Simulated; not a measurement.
# Simulated STM of Fe monolayer on V(100), started antiferromagnetic

What would an STM show on Fe monolayer on V(100), started antiferromagnetic at several biases?

Calculated with an electronic-structure code; plane-wave DFT, PBE, built-in PAW, in the first sound run; inputs show where later runs differ.

In doubt: warnings of the run leave room for a lower electronic state, so energies may not be the lowest and differences between runs may mislead.

## Step 1: Set-up

The cell holds 12 atoms: 10 V and 2 Fe. Its edges and angles: a = 4.271 Å, b = 4.271 Å, c = 24.426 Å, α = 90.0°, β = 90.0°, γ = 90.0°. Vacuum lies along c.

## Step 2: Relaxing the slab

The structure is relaxed first, because levels and dipoles at a surface follow the positions of the outer atoms.

File input.yaml:

```yaml
crystal:
  lattice:
    - [4.2709249584, 0.0, 0.0]
    - [0.0, 4.2709249584, 0.0]
    - [0.0, 0.0, 24.4256470588]
  atoms:
    - { symbol: V, position: [0.0, 0.5, 0.3479948752] }
    - { symbol: V, position: [0.5, 0.0, 0.3479948752] }
    - { symbol: V, position: [0.0, 0.0, 0.4098151413] }
    - { symbol: V, position: [0.5, 0.5, 0.4098151413] }
    - { symbol: V, position: [0.0, 0.5, 0.4716354073] }
    - { symbol: V, position: [0.5, 0.0, 0.4716354073] }
    - { symbol: V, position: [0.0, 0.0, 0.5334556734] }
    - { symbol: V, position: [0.5, 0.5, 0.5334556734] }
    - { symbol: V, position: [0.0, 0.5, 0.5952759395] }
    - { symbol: V, position: [0.5, 0.0, 0.5952759395] }
    - { symbol: Fe, position: [0.0, 0.0, 0.6520051248], spin: 3.0 }
    - { symbol: Fe, position: [0.5, 0.5, 0.6520051248], spin: -3.0 }
magnetization:
  spin_polarized: true
kpoints:
  mp_grid: { grid: [7, 7, 1] }
hamiltonian:
  xc: pbe
scf:
  occupations: { method: fermi_dirac, width: 0.1 }
  convergence: { dr2_threshold: 1.0e-08 }
efield:
  axis: 3
  dipole_correction: true
  ramp_position: 0.97
  ramp_width: 0.06
relax:
  f_tol: 0.015
  max_steps: 90
  constraints: [{ sites: [0, 1, 2, 3] }]
output:
  write_potential: true
  write_density: true
  volumetric_format: npy
```

The run is started by

```sh
$ dft run input.yaml --threads 4 --pin off --max-ram 6144MiB --backend cpu --events-out ev --progress --plain --runs-dir out
```

Numbers of over 12 decimals in the logs are rounded to 6 here.

The log of the run:

```text
Engine: dft, x86_64-unknown-linux-gnu
Pseudopotentials: kind: paw
Pseudopotential: V, paw, valence charge 13, recommended cutoff 420 eV (normal), V.paw
Pseudopotential: Fe, paw, valence charge 16, recommended cutoff 420 eV (normal), Fe.paw
Functional definition: PBE
  parameter kappa = 0.804
  parameter beta = 0.066725
  exchange = pbe_x(kappa = kappa, mu = beta*pi^2/3)
  correlation = pbe_c(beta = beta)
Crystal: 12 atoms, lattice volume = 445.543 Å³
Basis set: ecut = 420 eV, 8665 PW (Γ), exchange–correlation on 60×60×360 points (8 copies of the dense FFT grid, shifted against one another)
Bands: 101, of which v1, the nominal top of the filled ones, is band 81 counted from 1 (80 counted from 0)
Symmetry: 8 space group operations
k-points: 10 of 49
Non-local potential: V, projectors of the file, l = 0: 3, l = 1: 2, l = 2: 3, l = 3: 1
Non-local potential: Fe, projectors of the file, l = 0: 3, l = 1: 2, l = 2: 3, l = 3: 1
PAW form: soft (Blöchl's): semilocal exchange-correlation on the pseudo side does not see the compensation charge
PAW one-centre angular grid: V, 590 points (default); XC on 64 Gauss nodes
PAW one-centre angular grid: Fe, 590 points (default); XC on 64 Gauss nodes
Initial density: superposition of atomic densities (neutral atoms: chi_scale 0, normalization atom)
Starting moments: Σ|m| = 6 μB on 2 of 12 sites
Initial wavefunctions: pseudopotential atomic-orbital guess
Functional: x = pbe(κ = 0.804, μ = 0.219515), c = pbe(β = 0.066725)
SCF iter   1: F=—  HF=-38093.954798 eV  |F-HF|=—  |Δ(HF+E_count)|=         —  Δρ=4.34e-2 (↑4.34e-2 ↓4.34e-2)  dr2=2.47e2  dr2_m=7.54e-2  M=-0.000 μB ∫|m|=6.449 μB  β_m=0.30  ethr=3.10e-3  p=-0.000 e·Å  D=-2.08e-7 V/Å  ΔV_dip=0.00 eV  dr2_dipole=2.26e0  V_vac-E_F(+/−)=8.94/8.94 eV  ⟨swp⟩=9.4  Hψ=10210  notcnv=0
Mixer restart at iter 1: flushing history
efield: sawtooth ramp at fractional position 0.9700 (set: `efield.ramp_position`, or a place that a band, a saddle search or an elastic batch's reference lends), width 0.0600; the density the first Hamiltonian is built on has a dipole p = -0.000 e·Å; the dipole correction subtracts the counter field D = -2.08e-7 V/Å, which shifts the + side's vacuum level by +0.00 eV against the − side's; the planar-averaged density in the ramp window peaks in size at 1.1e-5 e/Å³
preconditioner: auto → LDOS  [metal: Δε(μ)=0.016 eV  Ē_g=3.552 eV  σ=0.100 eV  W_gap=0.04  n_scr=96 (ndim 8)  ℏωp=14.3 eV  f_vac=0.545  D(μ)=15.24/eV (n_scr^D=122)]
spin=Collinear: LDOS preconditioning applied to the charge; magnetization (m = ρ↑ − ρ↓) channel mixes plain (no charge-response kernel on spin).
SCF iter   2: F=—  HF=-38081.646859 eV  |F-HF|=—  |Δ(HF+E_count)|=    1.23e1  Δρ=1.95e-2 (↑1.95e-2 ↓1.95e-2)  dr2=4.90e1  dr2_m=4.29e-2  M=0.000 μB ∫|m|=6.523 μB  β_m=0.36  ethr=3.10e-3  p=-0.174 e·Å  D=-7.05e-2 V/Å  ΔV_dip=1.72 eV  dr2_dipole=5.26e0  V_vac-E_F(+/−)=7.13/5.40 eV  ⟨swp⟩=4.5  Hψ=4881  notcnv=0
density mixer auto → msr1: a metal under ldos (density of states about μ 3.20 of a free-electron gas's, 96 screened modes)
SCF iter   3: F=—  HF=-38079.663396 eV  |F-HF|=—  |Δ(HF+E_count)|=    1.98e0  Δρ=1.87e-2 (↑1.87e-2 ↓1.87e-2)  dr2=3.60e1  dr2_m=3.74e-2  M=-0.001 μB ∫|m|=6.503 μB  β_m=0.56  ethr=3.10e-3  p=-0.144 e·Å  D=-5.86e-2 V/Å  ΔV_dip=1.43 eV  dr2_dipole=1.68e1  V_vac-E_F(+/−)=5.38/3.94 eV  ⟨swp⟩=4.8  Hψ=4145  notcnv=0
SCF iter   4: F=—  HF=-38079.759410 eV  |F-HF|=—  |Δ(HF+E_count)|=   9.60e-2  Δρ=1.54e-2 (↑1.54e-2 ↓1.54e-2)  dr2=2.47e1  dr2_m=3.87e-2  M=-0.003 μB ∫|m|=6.390 μB  β_m=0.49  ethr=3.10e-3  p=0.036 e·Å  D=1.47e-2 V/Å  ΔV_dip=-0.36 eV  dr2_dipole=4.01e0  V_vac-E_F(+/−)=4.66/5.01 eV  ⟨swp⟩=4.2  Hψ=3384  notcnv=0
SCF iter   5: F=—  HF=-38079.571747 eV  |F-HF|=—  |Δ(HF+E_count)|=   1.88e-1  Δρ=1.03e-2 (↑1.03e-2 ↓1.03e-2)  dr2=1.65e1  dr2_m=3.08e-2  M=-0.002 μB ∫|m|=6.315 μB  β_m=0.70  ethr=3.10e-3  p=0.035 e·Å  D=1.42e-2 V/Å  ΔV_dip=-0.35 eV  dr2_dipole=3.86e0  V_vac-E_F(+/−)=4.40/4.74 eV  ⟨swp⟩=2.3  Hψ=2536  notcnv=0
SCF iter   6: F=—  HF=-38079.380557 eV  |F-HF|=—  |Δ(HF+E_count)|=   1.91e-1  Δρ=6.84e-3 (↑6.80e-3 ↓6.84e-3)  dr2=4.88e0  dr2_m=2.31e-2  M=-0.001 μB ∫|m|=6.258 μB  β_m=0.80  ethr=3.10e-3  p=0.003 e·Å  D=1.02e-3 V/Å  ΔV_dip=-0.03 eV  dr2_dipole=1.42e0  V_vac-E_F(+/−)=4.06/4.09 eV  ⟨swp⟩=2.5  Hψ=2623  notcnv=0
SCF iter   7: F=—  HF=-38079.388087 eV  |F-HF|=—  |Δ(HF+E_count)|=         —  Δρ=5.23e-3 (↑5.23e-3 ↓5.16e-3)  dr2=2.46e0  dr2_m=3.18e-2  M=0.002 μB ∫|m|=6.061 μB  β_m=0.80  ethr=3.01e-3  p=-0.064 e·Å  D=-2.61e-2 V/Å  ΔV_dip=0.64 eV  dr2_dipole=8.53e-1  V_vac-E_F(+/−)=4.07/3.44 eV  ⟨swp⟩=3.6  Hψ=2636  notcnv=0
SCF iter   8: F=—  HF=-38079.398685 eV  |F-HF|=—  |Δ(HF+E_count)|=   1.06e-2  Δρ=5.31e-3 (↑5.31e-3 ↓5.31e-3)  dr2=3.90e0  dr2_m=5.92e-4  M=0.002 μB ∫|m|=6.049 μB  β_m=0.79  ethr=1.52e-3  p=-0.072 e·Å  D=-2.93e-2 V/Å  ΔV_dip=0.72 eV  dr2_dipole=1.45e0  V_vac-E_F(+/−)=4.15/3.43 eV  ⟨swp⟩=2.2  Hψ=2654  notcnv=0
SCF iter   9: F=—  HF=-38079.349425 eV  |F-HF|=—  |Δ(HF+E_count)|=   4.93e-2  Δρ=6.48e-4 (↑6.46e-4 ↓6.48e-4)  dr2=9.74e-3  dr2_m=1.88e-4  M=0.001 μB ∫|m|=6.021 μB  β_m=0.72  ethr=1.52e-3  p=-0.028 e·Å  D=-1.14e-2 V/Å  ΔV_dip=0.28 eV  dr2_dipole=7.72e-5  V_vac-E_F(+/−)=4.12/3.84 eV  ⟨swp⟩=2.2  Hψ=2469  notcnv=0
SCF iter  10: F=—  HF=-38079.347535 eV  |F-HF|=—  |Δ(HF+E_count)|=   1.89e-3  Δρ=3.56e-4 (↑3.55e-4 ↓3.56e-4)  dr2=3.41e-3  dr2_m=3.37e-4  M=0.001 μB ∫|m|=6.014 μB  β_m=0.65  ethr=6.01e-6  p=-0.023 e·Å  D=-9.50e-3 V/Å  ΔV_dip=0.23 eV  dr2_dipole=1.54e-3  V_vac-E_F(+/−)=4.09/3.85 eV  ⟨swp⟩=3.0  Hψ=3551  notcnv=0
SCF iter  11: F=—  HF=-38079.347490 eV  |F-HF|=—  |Δ(HF+E_count)|=   4.55e-5  Δρ=1.53e-4 (↑1.48e-4 ↓1.53e-4)  dr2=8.54e-4  dr2_m=2.43e-5  M=0.001 μB ∫|m|=6.019 μB  β_m=0.59  ethr=2.10e-6  p=-0.024 e·Å  D=-9.79e-3 V/Å  ΔV_dip=0.24 eV  dr2_dipole=3.51e-4  V_vac-E_F(+/−)=4.09/3.85 eV  ⟨swp⟩=2.0  Hψ=2666  notcnv=0
SCF iter  12: F=—  HF=-38079.347500 eV  |F-HF|=—  |Δ(HF+E_count)|=   1.05e-5  Δρ=7.33e-5 (↑7.20e-5 ↓7.33e-5)  dr2=1.21e-4  dr2_m=1.61e-5  M=0.001 μB ∫|m|=6.022 μB  β_m=0.78  ethr=5.27e-7  p=-0.023 e·Å  D=-9.42e-3 V/Å  ΔV_dip=0.23 eV  dr2_dipole=5.01e-5  V_vac-E_F(+/−)=4.08/3.85 eV  ⟨swp⟩=2.0  Hψ=2629  notcnv=0
SCF iter  13: F=—  HF=-38079.347515 eV  |F-HF|=—  |Δ(HF+E_count)|=   1.53e-5  Δρ=4.72e-5 (↑4.72e-5 ↓4.51e-5)  dr2=2.29e-5  dr2_m=4.73e-6  M=0.001 μB ∫|m|=6.029 μB  β_m=0.82  ethr=7.47e-8  p=-0.023 e·Å  D=-9.15e-3 V/Å  ΔV_dip=0.22 eV  dr2_dipole=3.20e-6  V_vac-E_F(+/−)=4.08/3.85 eV  ⟨swp⟩=2.1  Hψ=2776  notcnv=0
[...]
SCF iter  17: F=—  HF=-38079.628748 eV  |F-HF|=—  |Δ(HF+E_count)|=   1.35e-7  Δρ=3.04e-5 (↑3.04e-5 ↓2.90e-5)  dr2=5.18e-7  dr2_m=3.43e-6  M=0.017 μB ∫|m|=3.080 μB  β_m=0.50  ethr=1.42e-10  p=-0.030 e·Å  D=-1.21e-2 V/Å  ΔV_dip=0.29 eV  dr2_dipole=4.09e-11  V_vac-E_F(+/−)=4.13/3.84 eV  ⟨swp⟩=2.0  Hψ=2439  notcnv=0
SCF iter  18: F=—  HF=-38079.628747 eV  |F-HF|=—  |Δ(HF+E_count)|=   1.10e-6  Δρ=1.92e-5 (↑1.78e-5 ↓1.92e-5)  dr2=1.00e-7  dr2_m=1.39e-6  M=0.013 μB ∫|m|=3.080 μB  β_m=0.49  ethr=1.42e-10  p=-0.030 e·Å  D=-1.21e-2 V/Å  ΔV_dip=0.29 eV  dr2_dipole=3.72e-8  V_vac-E_F(+/−)=4.13/3.84 eV  ⟨swp⟩=3.1  Hψ=4462  notcnv=0
SCF iter  19: F=—  HF=-38079.628746 eV  |F-HF|=—  |Δ(HF+E_count)|=   7.08e-7  Δρ=1.00e-5 (↑8.03e-6 ↓1.00e-5)  dr2=1.19e-7  dr2_m=3.18e-7  M=0.006 μB ∫|m|=3.080 μB  β_m=1.00  ethr=6.19e-11  p=-0.030 e·Å  D=-1.21e-2 V/Å  ΔV_dip=0.29 eV  dr2_dipole=2.62e-8  V_vac-E_F(+/−)=4.13/3.84 eV  ⟨swp⟩=3.6  Hψ=4696  notcnv=0
SCF iter  20: F=—  HF=-38079.628746 eV  |F-HF|=—  |Δ(HF+E_count)|=   1.94e-7  Δρ=5.60e-6 (↑5.60e-6 ↓3.10e-6)  dr2=1.83e-7  dr2_m=4.68e-8  M=0.002 μB ∫|m|=3.079 μB  β_m=0.91  ethr=6.19e-11  p=-0.030 e·Å  D=-1.21e-2 V/Å  ΔV_dip=0.29 eV  dr2_dipole=1.92e-8  V_vac-E_F(+/−)=4.13/3.84 eV  ⟨swp⟩=3.4  Hψ=4557  notcnv=0
SCF iter  21: F=—  HF=-38079.628746 eV  |F-HF|=—  |Δ(HF+E_count)|=   8.90e-9  Δρ=1.80e-6 (↑1.80e-6 ↓1.66e-6)  dr2=6.06e-9  dr2_m=1.16e-8  M=0.001 μB ∫|m|=3.079 μB  β_m=0.96  ethr=6.19e-11  p=-0.030 e·Å  D=-1.21e-2 V/Å  ΔV_dip=0.29 eV  dr2_dipole=2.16e-10  V_vac-E_F(+/−)=4.13/3.84 eV  ⟨swp⟩=2.0  Hψ=3653  notcnv=0
SCF iter  22: F=-38079.628746 eV  HF=-38079.628746 eV  |F-HF|=2.57e-9  |Δ(HF+E_count)|=  4.51e-10  Δρ=1.15e-6 (↑1.01e-6 ↓1.15e-6)  dr2=4.24e-9  dr2_m=4.30e-9  M=0.000 μB ∫|m|=3.079 μB  ethr=3.74e-12  p=-0.030 e·Å  D=-1.21e-2 V/Å  ΔV_dip=0.29 eV  dr2_dipole=7.44e-10  V_vac-E_F(+/−)=4.13/3.84 eV  ⟨swp⟩=7.0  Hψ=13582  notcnv=0
The SCF converged. Along the directions that its mixing steps explored, a Ritz value of the dielectric operator 1 − χ₀K read negative at each of the last 4 readings (its real part and the size of its imaginary part sum to between -0.12 and -0.12).
SCF 6 converged in 22 iterations: F = -38079.628746 eV  dr2 = 4.24e-9
relax step   6: F+E_penalty+E_count = -38079.62874564 eV  Δ(F+E_penalty+E_count) = -1.892e-4 eV  max|allowed force component| = 2.527e-3 eV/Å  Δτ_max = 0.0058 Å  (22 SCF iters, accepted)
NSCF: frozen V_eff on 10 k-points
the band table was solved once a step of the walk had ended and its energy, with any forces and stress, was formed, with the checks that follow a solve (9006 applications of the Hamiltonian). They found nothing against the state; the energy, forces and stress were not computed again (output.eigenvalues in the input reference)
WARN: The output density's exchange-correlation potential varies sharply where the density is thin. Do not read a vacuum level from v_tot or v_xc, or from such a field of the output density. On a cell that repeats whose density bears no net charge and no dipole along the vacuum's axis use v_es (v_loc + v_h of the components); under efield.dipole_correction with no amplitude use v_es + v_field, which holds any externa [...]
WARN: an SCF from ferromagnetic starting moments (0.00, 0.00, 0.00, 0.00, 0.00, 0.00, 0.00, 0.00, 0.00, 0.00, -3.00, -3.00 Bohr magnetons, atom by atom) was not made, by what the run has read of turns of its moments that order reads lower: the deck asks for what bars it, or types moments that do (magnetization.spin_polarized, in the input reference, names some of the keys), or the run goes by scf.lower_state_search: light, the default, which as a rule tries one only behind a close that has lost an order of both signs, or on which an open d or half-filled 4f shell of a PAW file has lost a moment that was set nearer to Hund's than to what is left; [rest of the remark cut]
SCF converged after 22 iterations
Magnetization: 0.0002 μB (81.0001 up, 80.9999 down)
Absolute magnetization: 3.1058 μB (∫|ρ↑−ρ↓|, with the PAW one-centre terms)
Spin contamination: 0.7807 ħ² per cell (⟨S²⟩ above its minimum at these occupations)
Per-site moments (μB) at R_I (Å): [(0.000340691, 1.078851), (0.000340691, 1.078851), (-0.019572, 1.063775), (0.019406, 1.063775), (-2.1938559817426274e-5, 1.063775), (-2.1938559817511133e-5, 1.063775), (0.169166, 1.069456), (-0.169219, 1.069446), (6.272431718279392e-5, 0.994676), (6.272431718274267e-5, 0.994676), (1.079587, 0.994680), (-1.080080, 0.994676)]
Free energy (F): -38079.628746 eV
Harris-Foulkes:  -38079.628746 eV  (|F-HF|=2.57e-9)
Internal energy: -38078.981529 eV  (E = F + TS)
E sigma→0 (E₀):  -38079.305137 eV
Entropy (-TS):   -0.647217 eV (-53.935 meV/atom)
Fermi energy:    3.549093 eV
Dipole field:    D = -0.012092 V/Å  (p = -0.029774 e·Å, saw-weighted, corrected)
Work function:   Φ+ = 4.1322 eV   Φ− = 3.8369 eV
Levels:          The Fermi level and band energies are counted from a zero that moves with the ramp; work functions are not
--- Per-component energies (eV) ---
  E_band       = -4058.154423
  E_kinetic    = 4055.000859
  E_local      = -232690.485756  (includes V_loc(G=0)·N_el)
  E_nonlocal   = -13.936861
  E_hartree    = 114559.059752
  E_xc         = -1531.173322
  E_vxc        = -1944.856450  (∫ρ·V_xc dr)
  E_paw        = -13862.919357  (= ΣΔE_a)
  E_vpaw       = -2582.159618  (= ΣTr[D̂ρ^β])
  E_aug_tail   = 0.004437  (compensation charges beyond the density's cutoff)
  E_efield     = 0.000180  (sawtooth field / dipole correction)
  E_vefield    = 0.153565  (∫n·V_field dr)
  E_ewald      = 91405.468539
  E_smearing   = -0.647217  (= −TS)
  E_closure    = 0.000000  (closes the sum)
  Σ components = -38079.628746   (vs F -38079.628746, Δ=0.00e0)
--- Forces (eV/Å), atoms counted from 1 ---
  atom   1  V      0.00000000     0.00000000     1.00274755
  atom   2  V     -0.00000000     0.00000000     1.00274755
  atom   3  V      0.00000000     0.00000000    -1.00240848
  atom   4  V     -0.00000000     0.00000000    -1.00239674
  atom   5  V      0.00000000     0.00000000    -0.00043330
  atom   6  V      0.00000000     0.00000000    -0.00043330
  atom   7  V      0.00000000     0.00000000    -0.00070783
  atom   8  V     -0.00000000     0.00000000    -0.00028140
  atom   9  V      0.00000000     0.00000000     0.00252693
  atom  10  V      0.00000000     0.00000000     0.00252693
  atom  11  Fe    -0.00000000     0.00000000    -0.00206571
  atom  12  Fe    -0.00000000     0.00000000    -0.00174554
  max |Σ_I F_I| component: 7.67e-5 eV/Å
--- Band table (eV; the first three rows and the last of 20) ---
  k-point 0 ↑: bands = [... 77 lower, 3.4163, 3.5429, 3.7613, 3.7613, 3.8109, 3.8109, 3.8706, 3.8878, ... 16 higher]
  k-point 1 ↑: bands = [... 77 lower, 3.2753, 3.4254, 3.5741, 3.6037, 3.6676, 3.8149, 3.8283, 3.8689, ... 16 higher]
  k-point 2 ↑: bands = [... 77 lower, 3.0718, 3.1602, 3.2680, 3.4013, 3.4229, 3.7196, 3.7810, 3.7930, ... 16 higher]
  k-point 9 ↓: bands = [... 77 lower, 3.5212, 3.5803, 3.6207, 3.7666, 3.8323, 3.8611, 3.8866, 4.0676, ... 16 higher]
--- Relaxed structure (6 steps of the walk, 6 accepted, 0 SCFs on fresh bases) ---
  F+E_penalty+E_count = -38079.62874564 eV   max|allowed force component| = 2.527e-3 eV/Å
  atoms:
    - { symbol: V, position: [0.0, 0.500000, 0.347995] }
    - { symbol: V, position: [0.500000, 0.0, 0.347995] }
    - { symbol: V, position: [0.0, 0.0, 0.4098151413] }
    - { symbol: V, position: [0.500000, 0.500000, 0.4098151413] }
    - { symbol: V, position: [0, 0.500000, 0.469006] }
    - { symbol: V, position: [0.500000, 0.0, 0.469006] }
    - { symbol: V, position: [0, 0.0, 0.529197] }
    - { symbol: V, position: [0.500000, 0.500000, 0.529195] }
    - { symbol: V, position: [0, 0.500000, 0.593019] }
    - { symbol: V, position: [0.500000, 0.0, 0.593019] }
    - { symbol: Fe, position: [0, 0.0, 0.638872] }
    - { symbol: Fe, position: [0.500000, 0.500000, 0.638871] }
```

Wall time 3.5 min (4 threads of Intel Xeon 6975P-C (Granite Rapids), shared host); peak memory 1.7 GiB.

Relaxation path:

| step | energy less that of the first step (eV) | largest force component (eV/Å) |
| --- | --- | --- |
| 1 | 0.0000 | 0.9162 |
| 2 | -0.1928 | 0.5401 |
| 3 | -0.2665 | 0.3194 |
| 4 | -0.2800 | 0.0995 |
| 5 | -0.2810 | 0.0191 |
| 6 | -0.2812 | 0.0025 |

Forces are held to the 8 operations that the run works with; a distortion that breaks them can't arise in this run.

The atoms that moved most (Å):

| atom | dx | dy | dz | length |
| --- | --- | --- | --- | --- |
| Fe12 | 0.000 | 0.000 | -0.321 | 0.321 |
| Fe11 | 0.000 | 0.000 | -0.321 | 0.321 |
| V8 | 0.000 | 0.000 | -0.104 | 0.104 |
| V7 | 0.000 | 0.000 | -0.104 | 0.104 |
| V5 | 0.000 | 0.000 | -0.064 | 0.064 |
| V6 | 0.000 | 0.000 | -0.064 | 0.064 |
| V9 | 0.000 | 0.000 | -0.055 | 0.055 |
| V10 | 0.000 | 0.000 | -0.055 | 0.055 |

This step gave:

| Item | Value |
| --- | --- |
| energy at zero smearing | -38079.3051 eV |
| work function, upper face | 4.132 eV |
| work function, lower face | 3.837 eV |
| dipole along the normal | -0.02977 e·Å |
| step between the vacuum levels | 0.2954 eV |

Site moment by atom:

| atom | site moment (μB) |
| --- | --- |
| V1 | 0.00 |
| V2 | 0.00 |
| V3 | -0.02 |
| V4 | 0.02 |
| V5 | 0.00 |
| V6 | 0.00 |
| V7 | 0.17 |
| V8 | -0.17 |
| V9 | 0.00 |
| V10 | 0.00 |
| Fe11 | 1.08 |
| Fe12 | -1.08 |

The relaxation took 6 steps and lowered the energy by 0.28 eV; the largest force on the free atoms ends at 0.0025 eV/Å.

The work function of the upper face is 4.13 eV.

[end of part 1 of 4]

[Logs are printed without paths, hosts, clocks, repeated set-up lines and the standing remarks that a program may print on its own settings, such as how far it seeks lower states.]

[Hosts, paths, dates, database ids (printed as entryN), source tags and the programs' standing remarks are cut or masked in the printed files.]
